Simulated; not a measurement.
# From LDA to G0W0: MgBrF (1T monolayer (Janus))

Wanted: the gap of MgBrF (1T monolayer (Janus)) with a many-body correction, and the time that it takes.

Program: an electronic-structure code. Level of theory: LDA, then G0W0 on it, plane waves, PAW. Results are calculated unless marked as measured.

Report form: the programs' logs are mostly left out.

In doubt: masses and optical values from hybrid runs of this build are listed as unsure (in some of the runs), which bears on the screening that GW takes from such a start.

## Step 1: The structure

The cell holds 3 atoms: 1 Mg, 1 F and 1 Br. Its edges and angles: a = 3.414 Å, b = 3.414 Å, c = 28.000 Å, α = 90.0°, β = 90.0°, γ = 120.0°. Vacuum lies along c.

The structure was relaxed with LDA. The runs that relaxed it are not among those shown. The default PAW set here is soft_2. Its files were made with PBE. The Coulomb interaction is cut off across the vacuum.

## Step 2: The LDA band structure

Levels along a band path and on the mesh show where this functional puts the band edges.

This step: DFT, LDA, plane waves, PAW.

Input file input.yaml:

```yaml
crystal:
  lattice:
    - [3.4137877791, 0.0, 0.0]
    - [-1.7068938896, 2.9564269398, 0.0]
    - [0.0, 0.0, 28.0]
  atoms:
    - { symbol: Mg, position: [0.0, 0.0, 0.5146408325] }
    - { symbol: F, position: [0.3333333333, 0.6666666667, 0.5432973803] }
    - { symbol: Br, position: [0.6666666667, 0.3333333333, 0.4567026197] }
  periodic: [true, true, false]
kpoints:
  mp_grid: { grid: [6, 6, 1] }
  band_path:
    path:
      - [0, 0, 0]
      - [0.5, 0, 0]
      - [0.3333333333333, 0.3333333333333, 0]
      - [0, 0, 0]
    npoints: 10
hamiltonian:
  xc: lda
scf:
  occupations: { method: fermi_dirac, width: 0.02 }
  n_extra_bands: 5
output:
  eigenvalues: true
  write_density: true
  write_potential: true
  elf: true
  volumetric_format: npy
```

Started as:

```console
dft run input.yaml --threads 4 --pin off --max-ram 13824MiB --backend cpu --events-out ev --progress --plain --runs-dir out
```

It took 3 s on 4 threads of Arm Neoverse V1, shared host; peak memory 0.45 GiB.

This step gave:

```
filled bands                    : 12
gap                             : 2.515 eV
valence top at                  : Γ
conduction bottom at            : Γ
least direct gap                : 2.515 eV
cell height                     : 28.00 Å
thickness between outer atoms   : 2.425 Å
ionisation potential (top face) : 4.921 eV
electron affinity (top face)    : 2.406 eV
```

Over mesh and path the gap is 2.515 eV, direct, at k = Γ. The program's warnings for this run: xc potential rough in thin density.

Electronic bands along the path, in eV, zero at the top of the highest nominally filled band:

```
  point  band 9  band 10  band 11  band 12  band 13  band 14  band 15  band 16
      Γ   -5.21    -2.93     0.00     0.00     2.51     4.96     5.60     6.14
halfway   -5.28    -2.47    -2.43    -0.56     3.80     6.02     6.59     6.95
      M   -5.38    -3.89    -2.02    -1.02     5.35     6.47     6.82     7.46
halfway   -5.28    -3.74    -1.96    -1.92     5.79     6.87     7.63     8.09
      K   -5.20    -3.41    -2.87    -1.89     6.39     7.27     7.54     8.01
halfway   -5.25    -2.69    -2.35    -1.05     4.17     6.38     6.86     7.18
      Γ   -5.21    -2.93     0.00     0.00     2.51     4.96     5.60     6.14
```

Electrostatic potential energy in the ca plane at fractional y = 0.000, with atoms of Mg within 0.2 Å of it. With pseudopotentials it is smooth inside the atoms' cores, unlike the true potential.

Ten even steps from '0' (-25 eV) to '9' (1 eV), each cell a mean:
```
99999999999999999850000368899999999999999999
99999999999999998874102578899999999999999999
99999999999999987777656788999999999999999999
99999999999999876678888889999999999999999999
99999999999999875678888889999999999999999999
99999999999999877777777889999999999999999999
99999999999999988876435688999999999999999999
99999999999999999862000478899999999999999999
99999999999999999850000268899999999999999999
```
Columns run along c (16.0 Å, from fractional 0.24 to 0.81 of the cell; values clipped at the 3rd and 97th percentile), rows up along a (3.4 Å). Atoms in or near the plane, at fractional coordinates: Mg at (0.51, 0.00).

ELF in the ca plane at fractional y = 0.000, with atoms of Mg within 0.2 Å of it. It is the smooth field of the valence electrons, not physical close to the nuclei.

Values, 5 rows by 16 columns, each cell a mean:
```
0.00 0.00 0.00 0.00 0.02 0.13 0.18 0.28 0.13 0.02 0.00 0.00 0.00 0.00 0.00 0.00
0.00 0.00 0.00 0.01 0.18 0.62 0.67 0.14 0.27 0.13 0.01 0.00 0.00 0.00 0.00 0.00
0.00 0.00 0.00 0.01 0.29 0.78 0.78 0.20 0.44 0.22 0.01 0.00 0.00 0.00 0.00 0.00
0.00 0.00 0.00 0.00 0.11 0.49 0.55 0.12 0.17 0.09 0.01 0.00 0.00 0.00 0.00 0.00
0.00 0.00 0.00 0.00 0.01 0.06 0.10 0.31 0.17 0.01 0.00 0.00 0.00 0.00 0.00 0.00
```
Columns run along c (16.0 Å, from fractional 0.24 to 0.81 of the cell), rows up along a (3.4 Å). Atoms in or near the plane, at fractional coordinates: Mg at (0.51, 0.00).

## Step 3: The quasiparticle correction

G0W0 replaces the xc potential by a self-energy built once from the orbitals of the start. Levels are corrected in the window of bands that the input names, at points of the mesh.

This step: G0W0 on LDA, plane waves, PAW.

input.yaml, the sections that differ from step 2:

```yaml
kpoints:
  mp_grid: { grid: [6, 6, 1] }
scf:
  occupations: { method: fixed }
  convergence: { dr2_threshold: 1.0e-10 }
gw:
  n_empty_bands: 375
  ecut_chi: 70.0
  qp_bands: [v2, c2]
  qp_kpoints: band_edges
  screening: { model: contour_deformation }
# crystal, hamiltonian: as in step 2
# output: removed
```

The job ended after 2.2 min (4 threads; peak memory 3.1 GiB).

Numbers from this step:

* bands summed: 387
* plane waves in the screening matrix: 381
* q-points in the mesh: 36
* G0W0 gap over the corrected points: 5.604 eV
* k of the valence top: 0, 0, 0
* k of the conduction bottom: 0, 0, 0
* starting gap on the mesh: 2.515 eV
* Z at the valence top: 0.8258
* Z at the conduction bottom: 0.8819
* least direct G0W0 gap over the corrected points: 5.604 eV

Over 5 of 7 irreducible mesh points the G0W0 gap is 5.604 eV, direct, at k = Γ. The LDA gap of this run on the mesh is 2.515 eV. The two states that bound the G0W0 gap lie that far apart at the start, so the correction of the gap is 5.604 − 2.515 = +3.089 eV.

Labels follow the order of the start: v1 is the top filled band, c1 the lowest empty one; levels that stay degenerate share a row, the window can cut a multiplet, doubted levels are not marked in this list, bands outside the window were not corrected, and the list may be a part of the corrected levels. Levels before and after the correction, in eV, zero at the valence-band top of each column:

```
           conduction bottom  valence top
Kohn-Sham               2.51         0.00
     G0W0               5.60         0.00
```

```
             level  occupation  energy (eV)
Kohn-Sham  Γ v2-v1           2        0.000
Kohn-Sham     Γ c1           0        2.515
Kohn-Sham     Γ c2           0        4.954
     G0W0  Γ v2-v1           2        0.000
     G0W0     Γ c1           0        5.604
     G0W0     Γ c2           0        6.739
```

The parts of the quasiparticle energy for the two states that bound the G0W0 gap, in eV on the run's own scale (QP = start + Σx + Σc − Vxc, with Σc at the quasiparticle energy):

```
             edge  k  band   start       Σx      Σc      Vxc      Z      QP
      valence top  Γ    11  −5.732  −20.642   1.744  −17.450  0.826  −7.180
conduction bottom  Γ    13  −3.217   −5.233  −2.404   −9.278  0.882  −1.577
```

## Step 4: Spin-orbit coupling

This run has two-component orbitals with spin-orbit coupling.

This step: DFT, LDA with spin-orbit coupling, plane waves, PAW.

input.yaml, the sections that differ from step 3:

```yaml
kpoints:
  mp_grid: { grid: [9, 9, 1] }
  band_path:
    path:
      - [0, 0, 0]
      - [0.5, 0, 0]
      - [0.3333333333333, 0.3333333333333, 0]
      - [0, 0, 0]
    npoints: 10
scf:
  occupations: { method: fixed }
  n_extra_bands: 10
magnetization:
  noncollinear: true
  spin_orbit: true
output:
  eigenvalues: true
  write_density: true
  write_potential: true
  elf: true
  volumetric_format: npy
# crystal, hamiltonian: as in step 3
# gw: removed
```

Wall time 21 s (4 threads); peak memory 1.1 GiB.

Numbers from this step:

| Quantity | Value |
| --- | --- |
| filled bands | 24 |
| gap | 2.322 eV |
| valence top at | Γ |
| conduction bottom at | Γ |
| least direct gap | 2.322 eV |
| cell height | 28.00 Å |
| thickness between outer atoms | 2.425 Å |
| ionisation potential (top face) | 4.728 eV |
| electron affinity (top face) | 2.406 eV |

Over mesh and path the gap is 2.322 eV, direct, at k = Γ. LDA+SOC against LDA: 2.322 − 2.515 = −0.193 eV. The runs also differ in mesh (6×6×1 and 9×9×1), so how much of this comes from spin-orbit coupling alone is not known. The program's warnings for this run: xc potential rough in thin density.

## Step 5: Side by side

Each gap is the least one over the points named; times are wall times on shared hosts, not benchmarks. A G0W0 time includes the run's own self-consistent start. Rows marked * are further runs, not shown as steps, whose inputs differ from the G0W0 step on the same start in the columns given; solver thresholds can differ too.

```
    level   mesh       files, cutoff  bands summed, screening                           points  gap (eV)  valence top  conduction bottom  least direct gap (eV)     time
      LDA  6×6×1  soft_2 PAW, 420 eV                        -                    mesh and path     2.515            Γ                  Γ                  2.515      3 s
  LDA+SOC  9×9×1  soft_2 PAW, 420 eV                        -                    mesh and path     2.322            Γ                  Γ                  2.322     21 s
G0W0@LDA*  6×6×1  soft_2 PAW, 420 eV                73, 21 eV   5 of 7 irreducible mesh points     5.380            Γ                  Γ                  5.380     11 s
G0W0@LDA*  6×6×1  soft_2 PAW, 420 eV               186, 42 eV   5 of 7 irreducible mesh points     5.418            Γ                  Γ                  5.418     33 s
 G0W0@LDA  6×6×1  soft_2 PAW, 420 eV               387, 70 eV   5 of 7 irreducible mesh points     5.604            Γ                  Γ                  5.604  2.2 min
G0W0@LDA*  6×6×1  soft_2 PAW, 420 eV              702, 105 eV   5 of 7 irreducible mesh points     5.814            Γ                  Γ                  5.814  8.6 min
G0W0@LDA*  9×9×1  soft_2 PAW, 420 eV               186, 42 eV  9 of 12 irreducible mesh points     5.432            Γ                  Γ                  5.432  1.8 min
G0W0@LDA*  3×3×1  soft_2 PAW, 420 eV               186, 42 eV   2 of 3 irreducible mesh points     5.057            Γ                  Γ                  5.057    9.4 s
```

## Step 6: Summary of results

```json
{
  "LDA gap over mesh and path": "2.515 eV, direct, at k = Γ",
  "G0W0@LDA gap over 5 of 7 irreducible mesh points": "5.604 eV, direct, at k = Γ",
  "LDA+SOC gap over mesh and path": "2.322 eV",
  "GW settings": "6×6×1 mesh, 375 empty bands, screening to 70 eV",
  "known limits": "finite bands, screening cutoff and k mesh; no spin-orbit coupling in G0W0; screening cutoff under 40 eV in some runs; crude mesh"
}
```

What this shows: Over 5 of 7 irreducible mesh points the G0W0 gap is 5.604 eV, direct, at k = Γ. The LDA gap of this run on the mesh is 2.515 eV. The two states that bound the G0W0 gap lie that far apart at the start, so the correction of the gap is 5.604 − 2.515 = +3.089 eV. The valence state moves by −7.180 − (−5.732) = −1.448 eV and the conduction state by −1.577 − (−3.217) = +1.640 eV, on the run's own scale; with 73 bands the edge states move by −0.997 and +1.868 eV, so the split between the edges depends on the bands and cutoff. Both edges that LDA shows over mesh and path lie at k points where levels were corrected. Levels at other points were not corrected, so a lower G0W0 gap elsewhere in the zone is not ruled out. From 73 bands and 21 eV to 702 bands and 105 eV the gap moves by 5.814 − 5.380 = +0.434 eV (rung by rung 5.380, 5.418, 5.604, 5.814 eV); bands and screening cutoff rise together, so their parts are not told apart. A line in one over the bands through the two highest rungs gives 5.814 + (5.814 − 5.604) × 387 / (702 − 387) = 6.072 eV, and through the pair below 5.604 + (5.604 − 5.418) × 186 / (387 − 186) = 5.776 eV. The two differ by 0.296 eV, not under the 0.030 eV asked, so the law does not hold well over these rungs and the limit is not known. With the 9×9×1 mesh in place of the 6×6×1 mesh and all else as in the G0W0@LDA row with 186 bands, the gap differs by 5.432 − 5.418 = +0.014 eV, and that of the start by 2.517 − 2.515 = +0.002 eV. With the 3×3×1 mesh in place of the 6×6×1 mesh and all else as in the G0W0@LDA row with 186 bands, the gap differs by 5.057 − 5.418 = −0.361 eV, and that of the start by 2.468 − 2.515 = −0.047 eV. G0W0 on other starts in this series, not shown as steps and not all at these settings: 5.883 eV on HSE06 (6×6×1, soft_2 PAW, 186 bands, 42 eV). LDA+SOC against LDA: 2.322 − 2.515 = −0.193 eV. The runs also differ in mesh (6×6×1 and 9×9×1), so how much of this comes from spin-orbit coupling alone is not known. What spin-orbit coupling does to the G0W0 levels was not computed, so no sum with the G0W0 gap is formed. The G0W0 runs are scalar-relativistic. G0W0 is shown with one set of atomic data (soft_2 PAW), so the error from the files is not known here. A screening cutoff under 40 eV is crude: G0W0@LDA with 73 bands at 21 eV. The 3×3×1 mesh is crude for this cell: the images of its supercell lie only 10 Å apart.

[Paths, hosts, dates, memory and timing lines, banners, echoed tables and standing remarks are left out of the program output.]

[Logs are printed without paths, hosts, clocks, repeated set-up lines and the standing remarks that a program may print on its own settings, such as how far it seeks lower states.]

[Runs of the session that timed out or met a known fault of the program may be left out.]

[Cells called generated may have been cut or substituted from an entry of the Crystallography Open Database or the Materials Project.]

[Hosts, paths, dates, database ids (printed as entryN), source tags and the programs' standing remarks are cut or masked in the printed files.]
